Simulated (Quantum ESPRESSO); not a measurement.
# Band extrema and thermoelectric coefficients of CdSiN2 (invented, alpha-NaFeO2 type)

Wanted: the gap, valleys, effective masses and constant-relaxation-time transport of CdSiN2 (invented, alpha-NaFeO2 type).

Method: DFT PBE, scalar-relativistic, plane waves, GBRV ultrasoft pseudopotentials, in Quantum ESPRESSO 7.5.

### Step 1. Starting point

The structure is trigonal, space group R-3m (No. 166). Conventional cell: a = 3.019 Å, b = 3.019 Å, c = 14.792 Å, α = 90.00°, β = 90.00°, γ = 120.00°. Nearest to Cd lie 6 N at 2.13 Å. Si has 6 N at 2.13 Å nearest. Nearest to N lie 3 Cd at 2.13 Å and 3 Si at 2.13 Å. Farther neighbours and most contacts between anions are not listed.

### Step 2. A first look on a coarse mesh

A coarse mesh with broad smearing shows cheaply whether there is a gap and how far the cell is from rest. The later settings follow from it.

probe.in

```
&CONTROL
  calculation = 'scf'
  prefix      = 'x'
  outdir      = './tmp'
  pseudo_dir  = './pseudo'
  tprnfor     = .true.
  tstress     = .true.
  verbosity   = 'high'
/
&SYSTEM
  ibrav       = 0
  nat         = 4
  ntyp        = 3
  ecutwfc     = 45.0
  ecutrho     = 270.0
  occupations = 'smearing'
  smearing    = 'gaussian'
  degauss     = 0.01
/
&ELECTRONS
  conv_thr         = 1.0d-07
  mixing_beta      = 0.7
  electron_maxstep = 100
/
ATOMIC_SPECIES
 Cd    112.4140  Cd.upf
 Si     28.0850  Si.upf
 N      14.0070  N.upf
CELL_PARAMETERS angstrom
     1.509672927    0.871610071    4.930571000
    -1.509672927    0.871610071    4.930571000
     0.000000000   -1.743220141    4.930571000
ATOMIC_POSITIONS crystal
 Cd     0.000000000   0.000000000   0.000000000
 Si     0.500000000   0.500000000   0.500000000
 N      0.250000000   0.250000000   0.250000000
 N      0.750000000   0.750000000   0.750000000
K_POINTS automatic
 9 9 9 0 0 0
```

Started as:

```bash
$ OMP_NUM_THREADS=1 mpirun -n 4 pw.x -nk 4 -in probe.in > probe.out
```

The log of the run:

```text
Program PWSCF v.7.5

     This program is part of the open-source Quantum ESPRESSO suite
     for quantum simulation of materials; please cite
         "P. Giannozzi et al., J. Phys.:Condens. Matter 21 395502 (2009);
         "P. Giannozzi et al., J. Phys.:Condens. Matter 29 465901 (2017);
         "P. Giannozzi et al., J. Chem. Phys. 152 154105 (2020);
     in publications or presentations arising from this work. More details at

     Message from routine setup:
     using ibrav=0 with symmetry is DISCOURAGED, use correct ibrav instead

     G-vector sticks info
     --------------------
     sticks:   dense  smooth     PW     G-vecs:    dense   smooth      PW
     Sum        1151     781    265                19705    10725    2135

     Using Slab Decomposition

     bravais-lattice index     =            0
     lattice parameter (alat)  =       9.8826  a.u.
     unit-cell volume          =     262.6940 (a.u.)^3
     number of atoms/cell      =            4
     number of atomic types    =            3
     number of electrons       =        26.00
     number of Kohn-Sham states=           17
     kinetic-energy cutoff     =      45.0000  Ry
     charge density cutoff     =     270.0000  Ry
     scf convergence threshold =      1.0E-07
     mixing beta               =       0.7000
     number of iterations used =            8  plain     mixing
     Exchange-correlation= SLA  PW   PBE  PBE
                           (   1   4   3   4   0   0   0)

     celldm(1)=   9.882626  celldm(2)=   0.000000  celldm(3)=   0.000000
     celldm(4)=   0.000000  celldm(5)=   0.000000  celldm(6)=   0.000000

     crystal axes: (cart. coord. in units of alat)
               a(1) = (   0.288675   0.166667   0.942809 )
               a(2) = (  -0.288675   0.166667   0.942809 )
               a(3) = (   0.000000  -0.333333   0.942809 )

     reciprocal axes: (cart. coord. in units 2 pi/alat)
               b(1) = (  1.732051  1.000000  0.353553 )
               b(2) = ( -1.732051  1.000000  0.353553 )
               b(3) = (  0.000000 -2.000000  0.353553 )

     PseudoPot. # 1 for Cd read from file:
     ./pseudo/Cd.upf
     Pseudo is Ultrasoft + core correction, Zval = 12.0
     Using radial grid of  889 points,  6 beta functions with:
                l(1) =   0
                l(2) =   0
                l(3) =   1
                l(4) =   1
                l(5) =   2
                l(6) =   2
     Q(r) pseudized with  6 coefficients,  rinner =    1.000   1.000   1.000
                                                       1.000   1.000

     PseudoPot. # 2 for Si read from file:
     ./pseudo/Si.upf
     Pseudo is Ultrasoft + core correction, Zval =  4.0
     Using radial grid of  899 points,  6 beta functions with:
                l(1) =   0
                l(2) =   0
                l(3) =   1
                l(4) =   1
                l(5) =   2
                l(6) =   2
     Q(r) pseudized with  8 coefficients,  rinner =    0.900   0.900   0.900
                                                       0.900   0.900

     PseudoPot. # 3 for N  read from file:
     ./pseudo/N.upf
     Pseudo is Ultrasoft + core correction, Zval =  5.0
     Using radial grid of  729 points,  4 beta functions with:
                l(1) =   0
                l(2) =   0
                l(3) =   1
                l(4) =   1
     Q(r) pseudized with  8 coefficients,  rinner =    0.900   0.900   0.900

     atomic species   valence    mass     pseudopotential
     Cd               12.00   112.41400     Cd( 1.00)
     Si                4.00    28.08500     Si( 1.00)
     N                 5.00    14.00700     N ( 1.00)

     12 Sym. Ops., with inversion, found

                                    s                        frac. trans.

      isym =  1     identity

 cryst.   s( 1) = (     1          0          0      )
                  (     0          1          0      )
                  (     0          0          1      )

 cart.    s( 1) = (  1.0000000 -0.0000000 -0.0000000 )
                  ( -0.0000000  1.0000000 -0.0000000 )
                  ( -0.0000000 -0.0000000  1.0000000 )

      isym =  2     180 deg rotation - cart. axis [1,0,0]

 cryst.   s( 2) = (     0         -1          0      )
                  (    -1          0          0      )
                  (     0          0         -1      )

 cart.    s( 2) = (  1.0000000  0.0000000  0.0000000 )
                  ( -0.0000000 -1.0000000  0.0000000 )
                  ( -0.0000000  0.0000000 -1.0000000 )

      isym =  3     120 deg rotation - cryst. axis [0,0,1]

 cryst.   s( 3) = (     0          1          0      )
                  (     0          0          1      )
                  (     1          0          0      )

 cart.    s( 3) = ( -0.5000000 -0.8660254  0.0000000 )
                  (  0.8660254 -0.5000000  0.0000000 )
                  ( -0.0000000  0.0000000  1.0000000 )

      isym =  4     120 deg rotation - cryst. axis [0,0,-1]

 cryst.   s( 4) = (     0          0          1      )
                  (     1          0          0      )
                  (     0          1          0      )

 cart.    s( 4) = ( -0.5000000  0.8660254 -0.0000000 )
                  ( -0.8660254 -0.5000000  0.0000000 )
                  (  0.0000000  0.0000000  1.0000000 )

      isym =  5     180 deg rotation - cryst. axis [0,1,0]

 cryst.   s( 5) = (    -1          0          0      )
[...]
cart.    s( 5) = ( -0.5000000 -0.8660254  0.0000000 )
[...]
isym =  6     180 deg rotation - cryst. axis [1,1,0]

 cryst.   s( 6) = (     0          0         -1      )
[...]
cart.    s( 6) = ( -0.5000000  0.8660254 -0.0000000 )
[...]
isym =  7     inversion

 cryst.   s( 7) = (    -1          0          0      )
[...]
cart.    s( 7) = ( -1.0000000  0.0000000  0.0000000 )
[...]
isym =  8     inv. 180 deg rotation - cart. axis [1,0,0]

 cryst.   s( 8) = (     0          1          0      )
[...]
cart.    s( 8) = ( -1.0000000 -0.0000000 -0.0000000 )
[...]
isym =  9     inv. 120 deg rotation - cryst. axis [0,0,1]

 cryst.   s( 9) = (     0         -1          0      )
[...]
cart.    s( 9) = (  0.5000000  0.8660254 -0.0000000 )
[...]
isym = 10     inv. 120 deg rotation - cryst. axis [0,0,-1]

 cryst.   s(10) = (     0          0         -1      )
[...]
cart.    s(10) = (  0.5000000 -0.8660254  0.0000000 )
[...]
k =-0.3849 1.3333 0.1179 (  1345 PWs)   bands (ev):

[...]
k =-0.3849 1.1111 0.1571 (  1350 PWs)   bands (ev):

[...]
k = 1.1547 0.6667-0.2357 (  1338 PWs)   bands (ev):

[...]
k = 1.1547 0.4444-0.1964 (  1338 PWs)   bands (ev):

[...]
k = 0.9623 0.5556-0.1571 (  1343 PWs)   bands (ev):

[...]
k = 0.0000-0.0000 0.3536 (  1319 PWs)   bands (ev):

[...]
k = 0.0000-0.2222 0.3928 (  1328 PWs)   bands (ev):

[...]
k = 0.0000 1.5556 0.0786 (  1325 PWs)   bands (ev):

[...]
occupation numbers
[...]
k = 0.0000 1.3333 0.1179 (  1352 PWs)   bands (ev):

[...]
occupation numbers
[...]
k =-0.1925-0.1111 0.4321 (  1324 PWs)   bands (ev):

[...]
occupation numbers
[...]
k =-0.1925 1.6667 0.1179 (  1326 PWs)   bands (ev):

[...]
occupation numbers
[...]
k =-0.1925 1.4444 0.1571 (  1336 PWs)   bands (ev):

[...]
21.3276

     occupation numbers
[...]
0.0000

          k = 1.3472 0.7778-0.1964 (  1328 PWs)   bands (ev):

[...]
21.6694

     occupation numbers
[...]
0.0000

          k = 0.0000-0.0000 0.4714 (  1316 PWs)   bands (ev):

    -3.0282  -2.2456   4.9985   5.3128   5.3128   6.3844   6.3844   7.7104
    10.5085  12.2230  12.2230  13.8380  13.8380  17.2269  17.7558  21.7122
    21.7122

     occupation numbers
     1.0000   1.0000   1.0000   1.0000   1.0000   1.0000   1.0000   1.0000
     1.0000   1.0000   1.0000   1.0000   1.0000   0.0000   0.0000   0.0000
     0.0000

          k = 0.0000 1.7778 0.1571 (  1327 PWs)   bands (ev):

    -2.8168  -2.1378   4.9395   5.1924   5.4179   6.2286   6.3346   8.3189
    10.0562  11.7428  11.9573  12.9723  13.8850  17.9672  18.4682  21.0095
    21.6926

     occupation numbers
     1.0000   1.0000   1.0000   1.0000   1.0000   1.0000   1.0000   1.0000
     1.0000   1.0000   1.0000   1.0000   1.0000   0.0000   0.0000   0.0000
     0.0000

     the Fermi energy is    14.4491 ev

!    total energy              =    -164.39999814 Ry
     estimated scf accuracy    <          2.1E-09 Ry
     smearing contrib. (-TS)   =      -0.00000304 Ry
     internal energy E=F+TS    =    -164.39999510 Ry

     The total energy is F=E-TS. E is the sum of the following terms:
     one-electron contribution =     -11.31081350 Ry
     hartree contribution      =      31.48073824 Ry
     xc contribution           =     -54.89240146 Ry
     ewald contribution        =    -129.67751838 Ry

     convergence has been achieved in   9 iterations

     negative rho (up, down):  2.275E-02 0.000E+00

     Forces acting on atoms (cartesian axes, Ry/au):

     atom    1 type  1   force =     0.00000000    0.00000000    0.00000000
     atom    2 type  2   force =    -0.00000000   -0.00000000    0.00000000
     atom    3 type  3   force =    -0.00000000   -0.00000000   -0.27780062
     atom    4 type  3   force =     0.00000000    0.00000000    0.27780062
     The non-local contrib.  to forces
     atom    1 type  1   force =     0.00000000    0.00000000    0.00000000
     atom    2 type  2   force =     0.00000000    0.00000000    0.00000000
     atom    3 type  3   force =    -0.00000000   -0.00000000   -0.56408559
     atom    4 type  3   force =     0.00000000    0.00000000    0.56408559
     The ionic contribution  to forces
     atom    1 type  1   force =    -0.00000000   -0.00000000   -0.00000000
     atom    2 type  2   force =    -0.00000000   -0.00000000   -0.00000000
     atom    3 type  3   force =     0.00000000    0.00000000   -6.59631598
     atom    4 type  3   force =     0.00000000   -0.00000000    6.59631598
     The local contribution  to forces
     atom    1 type  1   force =     0.00000000   -0.00000000   -0.00000000
     atom    2 type  2   force =     0.00000000    0.00000000    0.00000000
     atom    3 type  3   force =    -0.00000000    0.00000000    6.87645456
     atom    4 type  3   force =     0.00000000   -0.00000000   -6.87645456
     The core correction contribution to forces
[...]
The Hubbard contrib.    to forces
     atom    1 type  1   force =     0.00000000    0.00000000    0.00000000
     atom    2 type  2   force =     0.00000000    0.00000000    0.00000000
     atom    3 type  3   force =     0.00000000    0.00000000    0.00000000
     atom    4 type  3   force =     0.00000000    0.00000000    0.00000000
     The SCF correction term to forces
     atom    1 type  1   force =     0.00000000    0.00000000    0.00000000
     atom    2 type  2   force =    -0.00000000    0.00000000   -0.00000000
     atom    3 type  3   force =    -0.00000000   -0.00000000   -0.00003733
     atom    4 type  3   force =    -0.00000000    0.00000000    0.00003733

     Total force =     0.392869     Total SCF correction =     0.000053

     Computing stress (Cartesian axis) and pressure

     negative rho (up, down):  2.275E-02 0.000E+00
          total   stress  (Ry/bohr**3)                   (kbar)     P=      275.48
   0.00178105   0.00000000   0.00000000          262.00        0.00        0.00
  -0.00000000   0.00178105  -0.00000000           -0.00      262.00       -0.00
  -0.00000000  -0.00000000   0.00205596           -0.00       -0.00      302.44

     kinetic stress (kbar)  19847.07     -0.00     -0.00
                               -0.00  19847.07     -0.00
                               -0.00     -0.00  19960.69

     local   stress (kbar)  -3151.81     -0.00      0.00
                               -0.00  -3151.81     -0.00
                                0.00     -0.00  18358.55

     nonloc. stress (kbar)   1125.55     -0.00      0.00
                               -0.00   1125.55     -0.00
                                0.00     -0.00   1128.56

     hartree stress (kbar)   9212.33      0.00     -0.00
                                0.00   9212.33     -0.00
                               -0.00     -0.00   -795.87

     exc-cor stress (kbar)   8786.80      0.00      0.00
                                0.00   8786.80      0.00
                                0.00      0.00   8787.10

     corecor stress (kbar) -15211.37     -0.00     -0.00
                               -0.00 -15211.37     -0.00
                               -0.00     -0.00 -15212.06

     ewald   stress (kbar) -20346.56     -0.00     -0.00
                               -0.00 -20346.56     -0.00
                               -0.00     -0.00 -31924.52

     hubbard stress (kbar)      0.00      0.00      0.00
                                0.00      0.00      0.00
                                0.00      0.00      0.00

     DFT-D   stress (kbar)      0.00      0.00      0.00
[...]
XDM     stress (kbar)      0.00      0.00      0.00
[...]
dft-nl  stress (kbar)      0.00      0.00      0.00
                                0.00      0.00      0.00
                                0.00      0.00      0.00

     TS-vdW  stress (kbar)      0.00      0.00      0.00
                                0.00      0.00      0.00
                                0.00      0.00      0.00

     MDB     stress (kbar)      0.00      0.00      0.00
                                0.00      0.00      0.00
                                0.00      0.00      0.00

     3D-RISM stress (kbar)      0.00      0.00      0.00
                                0.00      0.00      0.00
                                0.00      0.00      0.00

     Writing all to output data dir ./tmp/x.save/ :
     XML data file, charge density, pseudopotentials, collected wavefunctions

   JOB DONE.
```

Elapsed: 23 s, on 4 MPI ranks of Arm Neoverse V2, shared host; peak memory 0.09 GiB; 90 s of CPU time.

Numbers from this step:

| Item | Value |
| --- | --- |
| free energy | -2236.7759 eV |
| energy per atom | -559.1940 eV |
| volume per atom | 9.732 Å³ |
| pressure | 27.55 GPa |
| gap on the ground-state mesh | 0.5388 eV |

Force by atom:

```
atom  x (eV/Å)  y (eV/Å)  z (eV/Å)  size
 Cd1      0.00      0.00      0.00  0.00
 Si2      0.00      0.00      0.00  0.00
  N3      0.00      0.00     -7.14  7.14
  N4      0.00      0.00      7.14  7.14
```

The cell starts compressed (27.5 GPa), and the mesh shows a gap of 0.54 eV.

(Continued in part 2 of 7.)

[Launcher and loader lines and one remark on files are left out of these logs.]

[Logs are printed without paths, hosts, clocks, repeated set-up lines and the standing remarks that a program may print on its own settings, such as how far it seeks lower states.]

[Hosts, paths, dates, database ids (printed as entryN), source tags and the programs' standing remarks are cut or masked in the printed files.]
